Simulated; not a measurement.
# Is the response still linear at 0.3 V/Å? H-BN-H chair monolayer

The dipole of a slab grows in proportion to a weak field along its normal. Does the weak-field slope carry to a strong field?

**Method.** Plane waves with PAW datasets (the program's set soft_2), PBE-D3(BJ); atoms held at their relaxed places, 18 Å of vacuum, dipole correction, cell area 5.78 Å², 18×18 k-points, smearing 0.05 eV. Without field the slab has a gap of 2.85 eV.

```
  run  field (V/Å)  dipole (e·Å)
run 1        −0.05      −0.14737
run 2         0.00      −0.14189
run 3         0.05      −0.13638
run 4         0.10      −0.13085
run 5         0.30             ?
```

**Question.** What value belongs in the row marked “?”, and how far can the other rows tell?

A least-squares line through the 4 rows shown has slope 0.110140 and intercept −0.141876; no row lies more than 0.00001 e·Å off it. A perfect conductor with that slope would be 180.95 × 0.11014 / 5.78 = 3.45 Å thick. At 0.30 it gives 0.110140 × 0.30 + (−0.141876) = −0.10883 e·Å, beyond the rows fitted. Rounding and scatter of the rows alone allow about ±0.00005 e·Å there.

The run itself gives −0.10849 e·Å: a miss of +0.00034 e·Å. That is 1.0 % of the induced dipole, a small departure from the straight line; meanwhile the gap has gone from 2.85 eV to 2.24 eV.

**Limits.** Ions are held, so this is the electronic response. Of the series that stay linear within 1 %, this collection keeps about one in seven, and it keeps all that bend. In the strongest field, at least, the program warns that the far vacuum lies low against the Fermi level, so charge may spill into it, by an amount that depends on the cell's height.

Wall times in the study that this comes from, which may hold more runs than are used here (BH2N, 4 atoms), all on 2 threads of AMD EPYC 7B13 (Zen 3), shared host:

| run | level | k-mesh | cutoff | runs | wall time |
| --- | --- | --- | --- | --- | --- |
| cell relaxation | PBE-D3(BJ) | 12×12×1 | 420 eV | 1 | 13 s |
| SCF, bands and DOS | PBE-D3(BJ) | 18×18×1 | 420 eV | 2 | 27 to 28 s each |
| SCF and bands | PBE-D3(BJ) | 18×18×1 | 420 eV | 4 | 3.5 to 3.7 s each |
| SCF | LDA | 12×12×1 | 420 eV | 2 | 1.5 to 1.6 s each |
| SCF | PBE | 12×12×1 | 420 eV | 2 | 1.5 to 1.6 s each |
| SCF | r2SCAN | 12×12×1 | 500 eV | 2 | 4.6 s each |
| SCF | HSE06 | 12×12×1 | 420 eV | 2 | 43 to 46 s each |

[Logs are printed without paths, hosts, clocks, repeated set-up lines and the standing remarks that a program may print on its own settings, such as how far it seeks lower states.]
